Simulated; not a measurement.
# Photoemission of the MXene Cr3C2 with Cl ends, part 2 of 2

What would XPS and angle-resolved spectra of the MXene Cr3C2 with Cl ends look like?

DFT, PBE, plane-wave PAW, default files, scalar-relativistic.

So far: Set-up; Relaxation; Bands by layer.

## Step 3: Bands by layer (continued)

Maxima picked by a test of local sharpness, so broad peaks and shoulders can be missing; peaks within 0.45 eV of a curve's cut are left out. Valence peaks, by row:

| photon energy (eV) | binding energy (eV) | height (% of the maximum within 13 eV) | main shell | its share (%) |
| --- | --- | --- | --- | --- |
| 21.2 | 5.65 | 71.51 | Cl 3p | 56.57 |
| 21.2 | 4 | 100 | Cl 3p | 44.59 |
| 21.2 | 3.1 | 83.53 | Cl 3p | 45.88 |
| 21.2 | 0.5 | 67.74 | Cr 3d | 79.17 |
| 100 | 15.55 | 21.01 | Cl 3s | 86.27 |
| 100 | 10.85 | 31.79 | C 2s | 49.53 |
| 100 | 5.65 | 38.08 | Cr 3d | 50.51 |
| 100 | 4 | 65.71 | Cr 3d | 66.82 |
| 100 | 3.15 | 58.59 | Cr 3d | 69.8 |
| 100 | 1.5 | 28.46 | Cr 3d | 89.23 |
| 100 | 0.5 | 100 | Cr 3d | 95.54 |
| 900 | 15.55 | 169 | Cl 3s | 97.94 |
| 900 | 10.85 | 60.92 | C 2s | 72.62 |
| 900 | 5.65 | 76.79 | Cl 3p | 70.61 |
| 900 | 4 | 100 | Cl 3p | 59.76 |
| 900 | 3.1 | 86.58 | Cl 3p | 59.33 |
| 900 | 0.5 | 91.23 | Cr 3d | 83.77 |
| 1487 | 15.55 | 282.3 | Cl 3s | 98.72 |
| 1487 | 10.85 | 70.46 | C 2s | 76.74 |
| 1487 | 5.65 | 82.85 | Cl 3p | 72.74 |
| 1487 | 3.95 | 100 | Cl 3p | 66.8 |
| 1487 | 3.1 | 85.23 | Cl 3p | 66.99 |
| 1487 | 0.5 | 75.77 | Cr 3d | 77.78 |
| 5950 | 15.55 | 861.2 | Cl 3s | 99.34 |
| 5950 | 12.45 | 24.16 | Cr 4s | 44.95 |
| 5950 | 11.95 | 24.88 | C 2s | 43.2 |
| 5950 | 10.9 | 100 | C 2s | 73.6 |
| 5950 | 5.7 | 86.52 | Cl 3p | 60 |
| 5950 | 4 | 79.73 | Cl 3p | 71.98 |
| 5950 | 3.1 | 62.76 | Cl 3p | 78.6 |
| 5950 | 0.5 | 35.36 | Cr 3d | 50.03 |

The planar mean, electrostatic potential oscillates, so the rows of the table below give means over windows of 2.18 Å about each position, cut where the curve ends. Its maxima inside the range that stand out by 2 % of the span (Å: eV): 8.7: -3.05, 10.9: -8.32, 12.3: -8.32, 14.5: -3.05. Its minima: 8.0: -9.22, 10.2: -12.7, 11.6: -11.3, 13.1: -12.7, 15.2: -9.22.

From the Fermi level. The planar mean, electrostatic potential by z; means over each step:

| z (Å) | planar mean, electrostatic potential (eV) |
| --- | --- |
| 1.09 | 5.35 |
| 3.27 | 5.35 |
| 5.45 | 5.27 |
| 7.63 | -3.28 |
| 9.81 | -9.96 |
| 11.99 | -10.1 |
| 14.17 | -8.35 |
| 16.35 | 0.762 |
| 18.53 | 5.34 |
| 20.71 | 5.35 |
| 22.89 | 5.35 |

The intensity has structure finer than the step of the table below, so its rows give means over 1 eV, whole bins alone (the curve runs from -18.6 to 1.38 eV). Peaks (eV: height): Cl K-beta -3.9: 100.0; Cl K-beta, E along x -3.1: 93.1; Cl K-beta, E along y -3.1: 93.1; Cl K-beta, E along z -4.1: 135; Cl L2,3 -15.6: 99.4.

Shapes are the site's partial DOS without matrix elements, which overweights lines from ligand s bands. The intensity by emission energy less the core level's binding energy, zero at the Fermi level; means over each step; 7 of 10 lines; values in % of the unpolarised maximum:

| emission energy less the core level's binding energy (eV) | Cl K-beta | Cl K-beta, E along x | Cl K-beta, E along y | Cl K-beta, E along z | Cl L2,3 | Cr L-alpha | C K |
| --- | --- | --- | --- | --- | --- | --- | --- |
| -18 | 0.301 | 0.305 | 0.305 | 0.292 | 0.451 | 0.102 | 0.0296 |
| -17 | 0.578 | 0.618 | 0.618 | 0.497 | 12.0 | 0.275 | 0.185 |
| -16 | 1.28 | 1.37 | 1.37 | 1.12 | 69.3 | 1.64 | 0.624 |
| -15 | 0.835 | 0.792 | 0.792 | 0.921 | 32.0 | 1.10 | 0.228 |
| -14 | 0.587 | 0.567 | 0.567 | 0.626 | 0.706 | 0.269 | 0.0761 |
| -13 | 0.734 | 0.665 | 0.665 | 0.872 | 0.638 | 0.591 | 0.620 |
| -12 | 1.04 | 0.901 | 0.901 | 1.31 | 0.539 | 2.29 | 1.60 |
| -11 | 1.67 | 1.44 | 1.44 | 2.15 | 0.889 | 11.0 | 2.18 |
| -10 | 1.77 | 1.72 | 1.72 | 1.86 | 0.103 | 2.66 | 0.307 |
| -9 | 2.61 | 2.62 | 2.62 | 2.59 | 0.0455 | 0.710 | 0.271 |
| -8 | 5.40 | 5.61 | 5.61 | 4.99 | 0.0441 | 1.11 | 0.727 |
| -7 | 20.5 | 22.5 | 22.5 | 16.5 | 0.325 | 6.17 | 12.7 |
| -6 | 66.2 | 67.9 | 67.9 | 62.9 | 1.74 | 19.7 | 49.2 |
| -5 | 81.9 | 71.4 | 71.4 | 103 | 1.35 | 29.6 | 62.1 |
| -4 | 96.8 | 81.9 | 81.9 | 127 | 1.24 | 52.8 | 89.9 |
| -3 | 80.6 | 88.6 | 88.6 | 64.8 | 0.464 | 47.3 | 63.1 |
| -2 | 40.2 | 50.7 | 50.7 | 19.1 | 0.119 | 33.5 | 20.5 |
| -1 | 22.0 | 26.8 | 26.8 | 12.3 | 0.162 | 65.4 | 10.2 |
| 0 | 13.3 | 16.0 | 16.0 | 7.35 | 0.174 | 51.3 | 5.52 |

Window up to 1.6 eV. Shell moments, by row:

| element | shell | occupied states an atom | centre of occupied part (eV) | rms width of occupied part (eV) | centre up to the window's top (eV) | rms width up to the window's top (eV) |
| --- | --- | --- | --- | --- | --- | --- |
| Cl | 3s | 1.888 | -15.26 | 2.394 | -15.13 | 2.785 |
| Cl | 3p | 5.328 | -4.094 | 1.739 | -3.879 | 1.988 |
| Cr | 4s | 0.3885 | -10.58 | 4.251 | -10.02 | 4.845 |
| Cr | 4p* | 0.1571 | -5.366 | 3.384 | -4.44 | 3.869 |
| Cr | 3d | 4.92 | -3.072 | 2.836 | -1.857 | 3.014 |
| C | 2s | 1.328 | -10.76 | 1.762 | -10.45 | 2.573 |
| C | 2p | 3.245 | -4.279 | 1.772 | -3.92 | 2.18 |

Recipe: projected DOS times atomic cross section and asymmetry factor (unpolarised light, 60° from the beam), occupied states only, Fermi edge at 300 K, a Lorentzian width of 0.1 eV growing by 0 eV per eV of binding energy, and a resolution of 0.3 eV. Each atom is damped by exp[−depth/(λ cos θ)], θ = 0° from the normal, λ from the universal curve. Curves are cut 10 eV under the photon energy, above any shell that the free atom's threshold puts out of reach, or at the lower edge of the window: 11.2 eV at 21.2 eV, 18.6 eV at 100 eV, 18.6 eV at 900 eV, 18.6 eV at 1486.7 eV and 18.6 eV at 5950 eV. A star in tables and legends marks shells that hold the states left over by the projection (0.6 % of the filled ones), a stand-in for orbitals that the files don't project on. Matrix elements of the solid and inelastic losses aren't modelled, nor non-dipole terms, which matter above 3 keV.

Share of each shell in the spectrum's area (%), by photon energy:

| shell | 21.2 eV | 100 eV | 900 eV | 1486.7 eV | 5950 eV |
| --- | --- | --- | --- | --- | --- |
| Cl 3s | 0.0 | 5.5 | 27.4 | 39.1 | 70.0 |
| Cl 3p | 41.5 | 17.0 | 34.1 | 32.1 | 16.2 |
| Cr 4s | 0.0 | 0.2 | 1.3 | 1.9 | 4.6 |
| Cr 3d | 33.7 | 68.4 | 29.8 | 19.5 | 3.4 |
| C 2s | 1.5 | 4.3 | 6.6 | 6.8 | 5.5 |
| C 2p | 23.2 | 4.5 | 0.8 | 0.5 | 0.1 |

Regions along c: top from 13.2 to 19.3 Å, middle from 10.0 to 13.2 Å.

States with weight above 0.08 nearest the zero at K of the zone, within the window kept, -7.2 to 1.9 eV (levels that the program groups as degenerate share a row):

| E (eV) | weight, total | weight, top | weight, middle | spin |
| --- | --- | --- | --- | --- |
| -1.17 | 2.00 | 0.69 | 0.62 | up |
| -1.07 | 1.00 | 0.21 | 0.57 | up |
| -0.53 | 1.00 | 0.45 | 0.10 | up |
| -0.49 | 2.00 | 0.68 | 0.65 | up |
| -0.03 | 1.00 | 0.26 | 0.49 | up |
| 0.21 | 1.00 | 0.15 | 0.71 | down |
| 0.22 | 2.00 | 0.39 | 1.22 | down |
| 1.05 | 2.00 | 0.44 | 1.12 | up |
| 1.22 | 1.00 | 0.45 | 0.10 | down |
| 1.49 | 2.00 | 0.76 | 0.48 | down |

States with weight above 0.08 nearest the zero at Γ of the zone, within the window kept, -7.2 to 1.9 eV (levels that the program groups as degenerate share a row):

| E (eV) | weight, total | weight, top | weight, middle | spin |
| --- | --- | --- | --- | --- |
| -1.55 | 2.00 | 0.90 | 0.20 | up |
| -1.19 | 2.00 | 0.82 | 0.36 | down |
| -1.12 | 1.00 | 0.16 | 0.68 | up |
| -1.11 | 2.00 | 0.21 | 1.58 | down |
| -0.87 | 2.00 | 0.80 | 0.41 | up |
| -0.13 | 2.00 | 0.58 | 0.85 | up |
| 0.36 | 2.00 | 0.42 | 1.16 | up |
| 0.47 | 1.00 | 0.12 | 0.77 | down |
| 0.81 | 2.00 | 0.80 | 0.40 | down |
| 0.95 | 2.00 | 0.52 | 0.96 | down |

The largest force component on a free atom is 0.016 eV/Å, so the atoms are at rest for these settings too. At the Fermi level the DOS is 3.81 states/eV a cell, and on the broadened curves Cr 3d holds 88 % of the total there.

## Step 4: Core holes

System of this step: Cr3C2Cl2. The cell holds 28 atoms: 8 Cl, 12 Cr and 8 C. Cell: a = 6.228 Å, b = 6.228 Å, c = 23.200 Å, α = 90.0°, β = 90.0°, γ = 120.0°. It derives from Cr3C2. How the cell was made: MXene sheet; termination: Cl; lattice typed at the start. Regions: L1, 4 atoms (4 Cl); L2, 4 atoms (4 Cr); L3, 4 atoms (4 C); in, 8 atoms (4 Cr and 4 C); rest, 8 atoms (4 Cr and 4 Cl). Vacuum lies along c.

Core levels are what XPS measures. Each chosen atom gets a core hole in a self-consistent pass of its own, in a cell repeated 2×2×1 to part the hole from its images.

File input.yaml:

```yaml
crystal:
  lattice:
    - [6.2278498851, 0.0, 0.0]
    - [-3.1139249425, 5.3934762114, 0.0]
    - [0.0, 0.0, 23.2]
  atoms:
    - { symbol: Cl, position: [0.3333333333, 0.1666666667, 0.6604282084] }
    - { symbol: Cl, position: [0.3333333333, 0.6666666667, 0.6604282084] }
    - { symbol: Cl, position: [0.8333333333, 0.1666666667, 0.6604282084] }
    - { symbol: Cl, position: [0.8333333333, 0.6666666667, 0.6604282084] }
    - { symbol: Cr, position: [0.1666666667, 0.3333333333, 0.5872719803], spin: 3.0 }
    - { symbol: Cr, position: [0.1666666667, 0.8333333333, 0.5872719803], spin: 3.0 }
    - { symbol: Cr, position: [0.6666666667, 0.3333333333, 0.5872719803], spin: 3.0 }
    - { symbol: Cr, position: [0.6666666667, 0.8333333333, 0.5872719803], spin: 3.0 }
[... 16 atom lines left out ...]
    - { symbol: Cl, position: [0.3333333333, 0.1666666667, 0.3395717916] }
    - { symbol: Cl, position: [0.3333333333, 0.6666666667, 0.3395717916] }
    - { symbol: Cl, position: [0.8333333333, 0.1666666667, 0.3395717916] }
    - { symbol: Cl, position: [0.8333333333, 0.6666666667, 0.3395717916] }
magnetization:
  spin_polarized: true
kpoints:
  mp_grid: { grid: [6, 6, 1] }
scf:
  occupations: { method: fermi_dirac, width: 0.05 }
  n_extra_bands: 8
hamiltonian:
  xc: pbe
  pseudopotentials: { kind: paw }
output:
  forces: true
  write_potential: true
  volumetric_format: []
  core_levels:
    shells: { Cr: "2p", C: "1s", Cl: "2p" }
    counted_from: fermi_level
```

The run is started by

```sh
> dft run input.yaml --threads 4 --pin off --max-ram 12288MiB --backend cpu --events-out ev --progress --plain --runs-dir out
```

The job ended after 0.07 s (4 threads of Arm Neoverse N1, shared host; peak memory 0.074 GiB).

The run ended with an error.

The program's message: “Error: inconsistent input (scf.n_extra_bands): n_bands = 136 cannot host the net starting moment |Σ_I m_I| = 36.0000 μB: with N_el = 256 the majority spin channel must hold (N_el + |M|)/2 = 146.0000 e …”

## Step 5: Maps in the surface zone

System of this step: Cr3C2Cl2. The cell holds 7 atoms: 2 Cl, 3 Cr and 2 C. Its edges and angles: a = 3.114 Å, b = 3.114 Å, c = 23.200 Å, α = 90.0°, β = 90.0°, γ = 120.0°. It derives from Cr3C2. How the cell was made: MXene sheet; termination: Cl; lattice typed at the start. Regions: L1, 1 atom (1 Cl); L2, 1 atom (1 Cr); L3, 1 atom (1 C); in, 2 atoms (1 Cr and 1 C); rest, 2 atoms (1 Cr and 1 Cl). Vacuum lies along c.

Analysers record intensity over the zone at fixed energy, so the same weights are taken on a square grid of wave vectors.

File input.yaml:

```yaml
crystal:
  lattice:
    - [3.1139249425, 0.0, 0.0]
    - [-1.5569624713, 2.6967381057, 0.0]
    - [0.0, 0.0, 23.2]
  atoms:
    - { symbol: Cl, position: [0.6666666667, 0.3333333333, 0.6604282084] }
    - { symbol: Cr, position: [0.3333333333, 0.6666666667, 0.5872719803], spin: 3.0 }
    - { symbol: C, position: [0.0, 0.0, 0.5498834517] }
    - { symbol: Cr, position: [0.6666666667, 0.3333333333, 0.5], spin: 3.0 }
    - { symbol: C, position: [0.3333333333, 0.6666666667, 0.4501165483] }
    - { symbol: Cr, position: [0.0, 0.0, 0.4127280197], spin: 3.0 }
    - { symbol: Cl, position: [0.6666666667, 0.3333333333, 0.3395717916] }
magnetization:
  spin_polarized: true
kpoints:
  mp_grid: { grid: [12, 12, 1] }
scf:
  occupations: { method: fermi_dirac, width: 0.05 }
  n_extra_bands: 7
hamiltonian:
  xc: pbe
  pseudopotentials: { kind: paw }
output:
  forces: true
  write_potential: true
  volumetric_format: []
  eigenstates:
    kpoints:
      - [0.2179486, -0.2862507, 0.0]
      - [0.3157051, -0.3351289, 0.0]
      - [0.4134615, -0.3840071, 0.0]
      - [-0.4887821, -0.4328853, 0.0]
      - [-0.3910257, -0.4817635, 0.0]
      - [-0.2932693, 0.4693583, 0.0]
      # [... 74 more points ...]
      - [-0.0977564, 0.0488782, 0.0]
      - [0.0, 0.0, 0.0]
    e_range: [-3.0, 1.5]
    unfold:
      supercell_matrix: [[1, 0, 0], [0, 1, 0], [0, 0, 1]]
      layers:
        axis: 3
        edges: [0.167158, 0.431422, 0.431522, 0.568477, 0.568577, 0.832842]
```

The job ended after 37 s (4 threads; peak memory 0.88 GiB; 2.4 min of CPU time).

A(k, E = +0.00 eV), top over kx and ky. Zero: Fermi level; centre [0, 0, 0]; axes [1, 0, 0], [0, 1, 0].

Values in eV⁻¹, 12 rows by 16 columns, each cell a mean:
```
0.98 1.69 1.29 0.99 1.24 1.23 1.08 1.68 1.68 1.08 1.23 1.24 0.99 1.29 1.69 0.98
0.49 1.38 0.67 1.33 1.74 1.73 1.05 1.06 1.06 1.05 1.73 1.74 1.33 0.67 1.38 0.49
0.63 1.56 1.32 1.15 1.51 1.81 1.02 1.16 1.16 1.02 1.81 1.51 1.15 1.32 1.56 0.63
1.05 1.21 1.14 0.93 1.11 1.03 0.92 1.27 1.27 0.92 1.03 1.11 0.93 1.14 1.21 1.05
0.67 0.88 1.10 1.01 1.56 1.26 0.67 0.56 0.56 0.67 1.26 1.56 1.01 1.10 0.88 0.67
1.39 1.43 1.39 0.91 1.21 0.83 0.38 0.40 0.40 0.38 0.83 1.21 0.91 1.39 1.43 1.39
1.39 1.43 1.39 0.91 1.21 0.83 0.38 0.40 0.40 0.38 0.83 1.21 0.91 1.39 1.43 1.39
0.67 0.88 1.10 1.01 1.56 1.26 0.67 0.56 0.56 0.67 1.26 1.56 1.01 1.10 0.88 0.67
1.05 1.21 1.14 0.93 1.11 1.03 0.92 1.27 1.27 0.92 1.03 1.11 0.93 1.14 1.21 1.05
0.63 1.56 1.32 1.15 1.51 1.81 1.02 1.16 1.16 1.02 1.81 1.51 1.15 1.32 1.56 0.63
0.49 1.38 0.67 1.33 1.74 1.73 1.05 1.06 1.06 1.05 1.73 1.74 1.33 0.67 1.38 0.49
0.98 1.69 1.29 0.99 1.24 1.23 1.08 1.68 1.68 1.08 1.23 1.24 0.99 1.29 1.69 0.98
```
Columns: kx (Å⁻¹) from -1.58 to 1.58; rows upwards: ky (Å⁻¹) from -1.58 to 1.58.

A(k, E = -0.50 eV), top over kx and ky. Zero: Fermi level; centre [0, 0, 0]; axes [1, 0, 0], [0, 1, 0].

Values in eV⁻¹, 12 rows by 16 columns, each cell a mean:
```
2.58 3.82 3.59 3.54 3.59 3.61 3.05 3.55 3.55 3.05 3.61 3.59 3.54 3.59 3.82 2.58
1.83 2.22 3.27 3.54 4.19 4.04 3.66 3.44 3.44 3.66 4.04 4.19 3.54 3.27 2.22 1.83
2.39 3.01 3.49 3.82 4.05 3.14 3.49 3.74 3.74 3.49 3.14 4.05 3.82 3.49 3.01 2.39
2.71 3.66 3.86 3.40 3.45 3.31 2.96 3.07 3.07 2.96 3.31 3.45 3.40 3.86 3.66 2.71
3.22 3.78 3.03 3.82 3.87 3.05 1.86 1.95 1.95 1.86 3.05 3.87 3.82 3.03 3.78 3.22
3.42 3.94 3.82 3.84 2.79 2.12 1.53 0.45 0.45 1.53 2.12 2.79 3.84 3.82 3.94 3.42
3.42 3.94 3.82 3.84 2.79 2.12 1.53 0.45 0.45 1.53 2.12 2.79 3.84 3.82 3.94 3.42
3.22 3.78 3.03 3.82 3.87 3.05 1.86 1.95 1.95 1.86 3.05 3.87 3.82 3.03 3.78 3.22
2.71 3.66 3.86 3.40 3.45 3.31 2.96 3.07 3.07 2.96 3.31 3.45 3.40 3.86 3.66 2.71
2.39 3.01 3.49 3.82 4.05 3.14 3.49 3.74 3.74 3.49 3.14 4.05 3.82 3.49 3.01 2.39
1.83 2.22 3.27 3.54 4.19 4.04 3.66 3.44 3.44 3.66 4.04 4.19 3.54 3.27 2.22 1.83
2.58 3.82 3.59 3.54 3.59 3.61 3.05 3.55 3.55 3.05 3.61 3.59 3.54 3.59 3.82 2.58
```
Columns: kx (Å⁻¹) from -1.58 to 1.58; rows upwards: ky (Å⁻¹) from -1.58 to 1.58.

Levels are drawn here with a half width of 0.05 eV, so heights of A(k,E) don't compare between steps with other widths.

In the map at +0.00 eV the intensity peaks 1.50 Å⁻¹ from the map's centre (the map runs past the first zone), and 76 % of the points pass 30 % of that peak; the grid step of 0.20 Å⁻¹ is coarse against sharp contours.

## Step 6: What came out

- work function: 5.35 eV

**Reading.** The Fermi level of the MXene Cr3C2 with Cl ends lies 5.35 eV below the vacuum. A full set of core levels wasn't obtained: the run with holes failed. At 21.2 eV the valence spectrum has its highest listed peaks within 10.8 eV at 0.5 eV (Cr 3d), 3.1 eV (mixed, Cl 3p leading), 4.0 eV (mixed, Cl 3p leading) and 5.7 eV (Cl 3p). At 1486.7 eV the valence spectrum has its highest listed peaks within 13 eV at 0.5 eV (Cr 3d), 3.1 eV (Cl 3p), 4.0 eV (Cl 3p), 5.7 eV (Cl 3p) and 10.8 eV (C 2s), and the deeper Cl 3s line at 15.6 eV is higher still. The shell named is the one with most of the intensity, cross sections included, not always the one with most states there. In the main run, from 1486.7 eV towards hard X-rays the Cl 3s share grows by 31 points, as its cross section falls more slowly with photon energy than those of the shells it gains on. The state is magnetic, reached from one typed start; no other magnetic start was tried. Small or evenly spaced maxima in the DOS and spectra can be ripples of the k-mesh. The metal moments are parallel here, while many such compounds order antiferromagnetically, which changes gaps and band edges.

[Logs are printed without paths, hosts, clocks, repeated set-up lines and the standing remarks that a program may print on its own settings, such as how far it seeks lower states.]

[Hosts, paths, dates, database ids (printed as entryN), source tags and the programs' standing remarks are cut or masked in the printed files.]

[Maps of the electrostatic potential energy from the program leave out the sawtooth potential of an applied field or a dipole correction, so their vacuum need not be flat; work functions include it.]
